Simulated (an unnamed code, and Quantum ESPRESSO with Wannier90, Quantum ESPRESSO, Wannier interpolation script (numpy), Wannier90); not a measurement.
# 1T MoClI monolayer: Hall conductivities by two programs

Aim: run one cell of 1T MoClI monolayer through two programs and see how far the Hall conductivities agree.

Program: unnamed code, and Quantum ESPRESSO with Wannier90. Level of theory: PBE with U = 1 eV on Mo, plane waves, spinors with spin–orbit coupling; Wannier interpolation. Results are calculated unless marked as measured.

Report form: the programs' logs are mostly left out.

## (1) The structure

The cell holds 3 atoms: 1 Mo, 1 Cl and 1 I. Its edges and angles: a = 3.766 Å, b = 3.766 Å, c = 16.130 Å, α = 90.0°, β = 90.0°, γ = 120.0°. own sheet built from covalent radii, 13 A of vacuum; start for a relaxation. Vacuum lies along c.

 

## (2) Coarse relaxation

The built sheet is only a guess, so atoms and in-plane cell are relaxed first, cheaply: no spin–orbit coupling and a coarse mesh. The height of the cell is held.

The input, input.yaml:

```yaml
crystal:
  lattice:
    - [3.76614, 0.0, 0.0]
    - [-1.88307, 3.261573, 0.0]
    - [0.0, 0.0, 16.13]
  atoms:
    - { symbol: Mo, position: [0.0, 0.0, 0.5128934], spin: 2.0 }
    - { symbol: Cl, position: [0.33333333, 0.66666667, 0.59047898] }
    - { symbol: I, position: [0.66666667, 0.33333333, 0.39662762] }
magnetization:
  spin_polarized: true
kpoints:
  mp_grid: { grid: [5, 5, 1] }
scf:
  occupations: { method: fermi_dirac, width: 0.05 }
  max_iter: 100
  lower_state_search: "off"
hamiltonian:
  xc: pbe
  hubbard: { sites: [{ species: Mo, l: d, u_eff: 1.0 }] }
  pseudopotentials: { kind: paw, paw: { folder: soft_1 } }
relax:
  adjacent_minimum: "off"
  f_tol: 0.05
  max_steps: 40
  cell: { fix: [c, alpha, beta] }
```

Command:

```bash
$ dft run input.yaml --threads 4 --pin off --max-ram 10240MiB --backend cpu --events-out ev --progress --plain --runs-dir out
```

Run time: 9.4 s. Hardware: 4 threads of Arm Neoverse V1, shared host; peak memory 0.52 GiB; 34 s of CPU time.

Step by step:

```csv
step,energy less that of the first step (eV),largest force component (eV/Å),pressure (GPa),volume (Å³)
1,0.0000,0.8032,-0.24,198.13
2,-0.0448,0.2463,0.49,197.52
3,-0.0376,0.3679,-0.51,201.07
4,-0.0535,0.0323,0.00,200.63
5*,-0.0536,0.0323,0.00,200.63
```

Relaxation steps marked * repeat the geometry before them on a plane-wave basis chosen anew for their cell, so energy and pressure can jump there. Relaxation step 3 was tried and not accepted.

Forces are held to the 6 operations that the run works with; a distortion that breaks them can't arise in this run.

```csv
cell as run,before,after,change
a (Å),3.766,3.790,+0.6 %
b (Å),3.766,3.790,+0.6 %
```

The atoms that moved most (Å, along periodic axes as changes of fractional coordinates times the final cell, across vacuum about the mean position):

```csv
atom,dx,dy,dz,length
Mo1,0.000,0.000,-0.086,0.086
I3,0.000,0.000,0.071,0.071
Cl2,0.000,0.000,0.015,0.015
```

Final coordinates:

```cif
data_structure
_symmetry_space_group_name_H-M 'P 1'
_symmetry_Int_Tables_number 1
_cell_length_a 3.7898
_cell_length_b 3.7898
_cell_length_c 16.1300
_cell_angle_alpha 90.000
_cell_angle_beta 90.000
_cell_angle_gamma 120.000
_cell_volume 200.63
loop_
_atom_site_label
_atom_site_type_symbol
_atom_site_fract_x
_atom_site_fract_y
_atom_site_fract_z
_atom_site_occupancy
Mo1 Mo 0.00000 0.00000 0.50758 1
Cl2 Cl 0.33333 0.66667 0.59141 1
I3 I 0.66667 0.33333 0.40102 1
```

## (3) Relaxation

A finer mesh and a tighter force limit carry the relaxation on; a new start also renews the basis for the changed cell.

input.yaml, the sections that differ from step 2:

```yaml
crystal:
  lattice:
    - [3.7898162916, 0.0, 0.0]
    - [-1.8949081458, 3.2820771842, 0.0]
    - [0.0, 0.0, 16.13]
  atoms:
    - { symbol: Mo, position: [0.0, 0.0, 0.5075762949], spin: 2.0 }
    - { symbol: Cl, position: [0.3333333333, 0.6666666667, 0.5914053952] }
    - { symbol: I, position: [0.6666666667, 0.3333333333, 0.4010183099] }
kpoints:
  mp_grid: { grid: [7, 7, 1] }
relax:
  adjacent_minimum: "off"
  f_tol: 0.01
  max_steps: 60
  cell: { fix: [c, alpha, beta] }
# magnetization, scf, hamiltonian: as in step 2
```

It took 17 s on 4 threads; peak memory 0.53 GiB; 62 s of CPU time.

Relaxation path:

```csv
step,energy less that of the first step (eV),largest force component (eV/Å),pressure (GPa),volume (Å³)
1,0.0000,0.1101,0.05,200.63
2,-0.0018,0.0482,0.14,202.28
3,0.0006,0.1646,-0.20,203.98
4,-0.0023,0.0130,0.01,203.23
5,-0.0023,0.0048,0.00,203.49
6*,-0.0024,0.0049,0.00,203.49
```

Relaxation steps marked * repeat the geometry before them on a plane-wave basis chosen anew for their cell, so energy and pressure can jump there. Relaxation step 3 was tried and not accepted.

The run keeps the 6 symmetry operations that it works with, so distortions that break them were not tested.

```csv
cell as run,before,after,change
a (Å),3.790,3.817,+0.7 %
b (Å),3.790,3.817,+0.7 %
```

The atoms that moved most (Å, along periodic axes as changes of fractional coordinates times the final cell, across vacuum about the mean position):

```csv
atom,dx,dy,dz,length
I3,0.000,0.000,0.023,0.023
Cl2,0.000,0.000,-0.012,0.012
Mo1,0.000,0.000,-0.011,0.011
```

Final coordinates:

```
Mo Cl I
1.0
     3.81670    0.00000    0.00000
    -1.90835    3.30536    0.00000
     0.00000    0.00000   16.13000
Mo Cl I
1 1 1
Direct
  0.00000 0.00000 0.50690
  0.33333 0.66667 0.59065
  0.66667 0.33333 0.40246
```

The relaxations use PAW potentials, the runs below norm-conserving ones.

## (4) SCF on spinors, the unnamed code

Anomalous and spin Hall currents need spin–orbit coupling here, so the states are spinors from the start. The run fixes the density and the energy scale for the windows of the Wannier step. With the coupling on, the direction of the moments lowers the symmetry and decides which components may be finite. A path through the zone is solved too, as a test for the model.

Starting order: parallel moments, majority spin along (0.00, 0.00, 1.00).

The input, input.yaml:

```yaml
crystal:
  lattice:
    - [3.8166984725, 0.0, 0.0]
    - [-1.9083492362, 3.3053578358, 0.0]
    - [0.0, 0.0, 16.13]
  atoms:
    - { symbol: Mo, position: [0.0, 0.0, 0.5068974287], spin: 2.0, spin_axis: [0.0, 0.0, 1.0] }
    - { symbol: Cl, position: [0.3333333333, 0.6666666667, 0.5906454763] }
    - { symbol: I, position: [0.6666666667, 0.3333333333, 0.4024570949] }
kpoints:
  mp_grid: { grid: [6, 6, 1] }
  band_path:
    path:
      - [0.0, 0.0, 0.0]
      - [0.5, 0.0, 0.0]
      - [0.3333333333, 0.3333333333, 0.0]
      - [0.0, 0.0, 0.0]
    npoints: 15
scf:
  occupations: { method: fermi_dirac, width: 0.05 }
  n_extra_bands: 10
  max_iter: 120
  lower_state_search: "off"
hamiltonian:
  xc: pbe
  pseudopotentials: { kind: nc_fr }
  hubbard: { sites: [{ species: Mo, l: d, u_eff: 1.0 }] }
magnetization:
  noncollinear: true
  spin_orbit: true
basis:
  ecutwfc: 870.0
output:
  write_bands: true
  eigenvalues: true
checkpoint:
  write: ck
```

The job ended after 79 s (4 threads; peak memory 2.5 GiB; 5.2 min of CPU time).

This step gave:

| Property | Result |
| --- | --- |
| Fermi energy | 1.231 eV |
| magnetization | 1.998 μB |

The run ends ferromagnetic, in the typed pattern.

The cutoff lies under the one recommended for these potentials, to save time; total energies need not be converged at it.

## (5) Topological invariants

The run restarts from the converged density, follows the filled states over planes of the zone, and reads parities where the symmetry of the state allows it.

input.yaml: that of step 4 with these lines changed.

```diff
@@ -11,9 +11,2 @@
   mp_grid: { grid: [6, 6, 1] }
-  band_path:
-    path:
-      - [0.0, 0.0, 0.0]
-      - [0.5, 0.0, 0.0]
-      - [0.3333333333, 0.3333333333, 0.0]
-      - [0.0, 0.0, 0.0]
-    npoints: 15
 scf:
@@ -32,6 +25,5 @@
   ecutwfc: 870.0
+checkpoint:
+  read: ck
 output:
-  write_bands: true
-  eigenvalues: true
-checkpoint:
-  write: ck
+  topological_invariants: true
```

It took 89 s on 4 threads; peak memory 4.2 GiB.

Planes of the zone:

```csv
normal,place,result
b3,centre,Chern number 1
```

A finite Chern number means a quantised Hall conductance where the Fermi energy lies in the gap. But these bands overlap the next ones in energy by 0.87 eV, so the system conducts: the index belongs to the lowest 28 bands, and no quantised response follows.

## (6) The Wannier set

Hall sums need up to millions of k-points, far too many to solve directly. Wannier functions carry the Hamiltonian from a coarse mesh to any point. States in the frozen window are kept exactly on the mesh, and the wide outer window gives the s and p orbitals states to project on.

Trial orbitals: Mo 5s, Mo 4d, Cl 3s, Cl 3p, I 5s and I 5p (28 spinor functions). The windows are counted from the Fermi energy of the run before: outer to 10.0 eV above it, frozen to 1.9 eV.

input.yaml, the sections that differ from step 5:

```yaml
checkpoint:
  read: ck
  post_process_only: true
output:
  wannier:
    kmesh: [4, 4, 1]
    projections:
      - { species: Mo, l: s, shell: 5 }
      - { species: Mo, l: d, shell: 4 }
      - { species: Cl, l: s, shell: 3 }
      - { species: Cl, l: p, shell: 3 }
      - { species: I, l: s, shell: 5 }
      - { species: I, l: p, shell: 5 }
    seedname: w
    disentanglement:
      window: [-16.18, 11.23]
      frozen_window: [-16.18, 3.17]
      conv_tol: 1.0e-07
      mix: 1.0
    minimise: true
    stability_check: false
    conv_tol: 1.0e-05
    max_iter: 1500
    write_tb: true
    ahc: { kmesh: [16, 16, 1], sigma_tolerance_s_per_cm: 10.0 }
# crystal, kpoints, scf, hamiltonian, magnetization, basis: as in step 5
```

The job ended after 2 min (4 threads; peak memory 2.4 GiB; 7.7 min of CPU time).

Read from the output:

| Quantity | Value |
| --- | --- |
| gauge-invariant spread | 34.74 Å² |
| total spread | 40.57 Å² |
| line searches of the spread | 1199 |
| subspace iterations | 80 |

The run warns that some states missed the solver's threshold; the test on the path below shows whether that reached the model.

## (7) Interpolation on dense meshes

Now the model is summed over the zone. Several meshes show the convergence; the finer ones use the symmetry of the state to skip equivalent points.

A script picks the subspace from the projections, lowers the spread by a short descent, and takes spin and orbital operators from the orthonormalised projections. Pairs of states closer than 0.02 eV are damped in the spin and orbital sums (the key broadening serves the optics alone). Meshes are rounded to multiples of the Wannier mesh, and the results are averaged over the point group, which imposes its zeros and equalities. The tops of the windows are set anew from the energies on the Wannier mesh. The cell holds 16.1 Å along the normal, vacuum included. Logs give S/cm of that cell; tables and results give the sheet's conductance, and components with a current or field along the normal have no meaning. The axis is that of the majority spin, which the programs print as a positive magnetization.

The input, berry.in:

```
seed = w
model = projections
fermi_energy = 1.23078
temperature = 300
threads = 4
electrons = 20
moments = -0.000 0.000 1.391  -0.000 -0.000 0.060  -0.000 -0.000 0.016
meshes = 48 48 1  104 104 1  160 160 1
reduce_mesh = true
outer_window = -16.18 10.91
frozen_window = -16.18 3.42
subspace_iterations = 15
spread_steps = 150
start = atomic
broadening = 0.1
plane = -0.5 -0.5 -0.0  1 0 0  0 1 0
plane_points = 61
node_window = 0.2
node_mesh = 14
tight_binding_limit = true
bands_file = bands.tsv
path = 0 0 0  0.5 -0 -0  0.33333333 0.33333333 -0  0 0 0
check_window = 1.5
```

Command:

```bash
$ python berry.py berry.in
```

It took 9.4 s on 4 threads; peak memory 0.14 GiB.

The model follows the run's bands within 1.5 eV of the Fermi energy to 20 meV r.m.s. and 77 meV at worst, inside the 50 and 400 meV that were set as limits.

On the meshes from coarse to fine the Hall conductance at 300 K reads -0.368, -0.377 and -0.378 e²/h. The last step changes it by under 1 %, so at the Fermi energy the sum has settled for this model.

On the meshes from coarse to fine the spin Hall component z:xy at 300 K reads -0.176, -0.179 and -0.180 (hbar/e) e²/h. The last step changes it by under 1 %, so at the Fermi energy the sum has settled for this model.

T = 300 K, mesh [160, 160, 1]. Table of anomalous Hall conductivity, xy by shift of the Fermi energy, zero at the neutral filling:

shift of the Fermi energy (eV), anomalous Hall conductivity, xy (e²/h) and a bar from the least value:
```
    -1.50       0.18 ####################
    -1.40       0.42 #######################
    -1.30       0.54 #########################
    -1.20       0.13 ###################
    -1.10       0.36 #######################
    -1.00       0.04 ##################
    -0.90       0.00 #################
    -0.80       0.00 #################
    -0.65      -0.01 #################
    -0.55      -0.01 #################
    -0.45      -0.06 ################
    -0.35      -0.28 #############
    -0.25      -0.15 ###############
    -0.15      -0.25 #############
    -0.05      -0.45 ##########
     0.00      -0.38 ###########
     0.05      -0.32 ############
     0.15      -0.32 ############
     0.25      -0.39 ###########
     0.35      -0.51 #########
     0.45      -0.53 #########
     0.55      -0.58 ########
     0.65      -1.10 
     0.80      -0.04 ################
     0.90       0.85 ##############################
     1.00      -0.55 #########
     1.10      -0.73 ######
     1.20       0.01 #################
     1.30      -0.36 ############
     1.40       0.14 ###################
     1.50       0.37 #######################
```

T = 300 K, mesh [160, 160, 1]. The spin Hall conductivity, z:xy by shift of the Fermi energy, zero at the neutral filling:

```csv
shift of the Fermi energy (eV),"spin Hall conductivity, z:xy ((hbar/e) e²/h)"
-1.50,-0.086
-1.35,-0.289
-1.20,-0.085
-1.05,-0.077
-0.95,-0.002
-0.80,0
-0.65,-0.005
-0.50,-0.012
-0.35,-0.137
-0.20,-0.069
-0.05,-0.211
0.00,-0.18
0.05,-0.156
0.20,-0.17
0.35,-0.252
0.50,-0.273
0.65,-0.599
0.80,-0.744
0.95,-0.45
1.05,0.191
1.20,0.082
1.35,-0.103
1.50,-0.001
```

## (8) The state with spin–orbit coupling, Quantum ESPRESSO

The second program starts from the same cell and the same pattern of moments (typed as fractions of the valence charge, somewhat larger).

Starting order: parallel moments, majority spin along (0.00, 0.00, 1.00).

The input, scf.in:

```
&control
  calculation = 'scf', prefix = 'w', outdir = './tmp', pseudo_dir = './pseudo'
/
&system
  ibrav = 0, nat = 3, ntyp = 3
  ecutwfc = 68
  occupations = 'smearing', smearing = 'fd', degauss = 0.003675
  nbnd = 39
  noncolin = .true., lspinorb = .true.
  starting_magnetization(1) = 0.214, angle1(1) = 0.0000, angle2(1) = 0.0000
/
&electrons
  conv_thr = 1e-09, mixing_beta = 0.4, mixing_mode = 'plain', electron_maxstep = 100
/
CELL_PARAMETERS angstrom
 3.81669847 0.00000000 -0.00000000
 -1.90834924 3.30535784 -0.00000000
 -0.00000000 -0.00000000 16.13000000
ATOMIC_SPECIES
 Mo 1.0 Mo.upf
 Cl 1.0 Cl.upf
 I 1.0 I.upf
ATOMIC_POSITIONS crystal
 Mo 0.00000000 0.00000000 0.50689743
 Cl 0.33333333 0.66666667 0.59064548
 I 0.66666667 0.33333333 0.40245709
K_POINTS automatic
 6 6 1 0 0 0
HUBBARD ortho-atomic
 U Mo-4d 1.0
```

Command:

```bash
$ OMP_NUM_THREADS=1 mpirun -n 4 pw.x -nk 4 -in scf.in > scf.out
```

Read from the output:

* Fermi energy: 1.239 eV
* magnetization: 0, 0, 2 μB
* absolute magnetization: 2.07 μB

The run ends ferromagnetic, in the typed pattern.

## (9) Non-self-consistent run

This interface needs every point of a uniform mesh, without symmetry, and many empty states for the outer window.

The input, nscf.in:

```
&control
  calculation = 'nscf', prefix = 'w', outdir = './tmp', pseudo_dir = './pseudo', verbosity = 'low'
/
&system
  ibrav = 0, nat = 3, ntyp = 3
  ecutwfc = 68
  occupations = 'smearing', smearing = 'fd', degauss = 0.003675
  nbnd = 102
  noncolin = .true., lspinorb = .true.
  starting_magnetization(1) = 0.214, angle1(1) = 0.0000, angle2(1) = 0.0000
  nosym = .true., noinv = .true.
/
&electrons
  conv_thr = 1e-09, mixing_beta = 0.4, mixing_mode = 'plain', electron_maxstep = 100, diago_full_acc = .true.
/
CELL_PARAMETERS angstrom
 3.81669847 0.00000000 -0.00000000
 -1.90834924 3.30535784 -0.00000000
 -0.00000000 -0.00000000 16.13000000
ATOMIC_SPECIES
 Mo 1.0 Mo.upf
 Cl 1.0 Cl.upf
 I 1.0 I.upf
ATOMIC_POSITIONS crystal
 Mo 0.00000000 0.00000000 0.50689743
 Cl 0.33333333 0.66666667 0.59064548
 I 0.66666667 0.33333333 0.40245709
K_POINTS crystal
16
 0.0000000000 0.0000000000 0.0000000000 0.06250000
 0.0000000000 0.2500000000 0.0000000000 0.06250000
 0.0000000000 0.5000000000 0.0000000000 0.06250000
 ... (the rest of the uniform mesh)
HUBBARD ortho-atomic
 U Mo-4d 1.0
```

Command:

```bash
$ OMP_NUM_THREADS=1 mpirun -n 4 pw.x -nk 4 -in nscf.in > nscf.out
```

## (10) The interface to Wannier90

Overlaps between neighbouring points give spreads and the position operator; the spin matrices serve the spin current.

The input, pw2wan.in:

```
&inputpp
  outdir = './tmp', prefix = 'w', seedname = 'w'
  write_mmn = .true., write_amn = .true., write_spn = .true., spn_formatted = .true.
/
```

Command:

```bash
$ OMP_NUM_THREADS=1 mpirun -n 4 pw2wannier90.x -in pw2wan.in > pw2wannier90.out
```

(Continued in part 2 of 2.)

[Logs and program files are shortened in this print: banners, set-up blocks, solver, clock and traceback lines can be left out without a mark of their own.]

[Logs are printed without paths, hosts, clocks, repeated set-up lines and the standing remarks that a program may print on its own settings, such as how far it seeks lower states.]

[Hosts, paths, dates, database ids (printed as entryN), source tags and the programs' standing remarks are cut or masked in the printed files.]

[Where a cell is said to come from a database of computed structures, the database is the Materials Project.]

[Lattice constants of own cells that a recipe calls measured were typed without a cited source.]

[This study's Quantum ESPRESSO runs used version 7.5.]
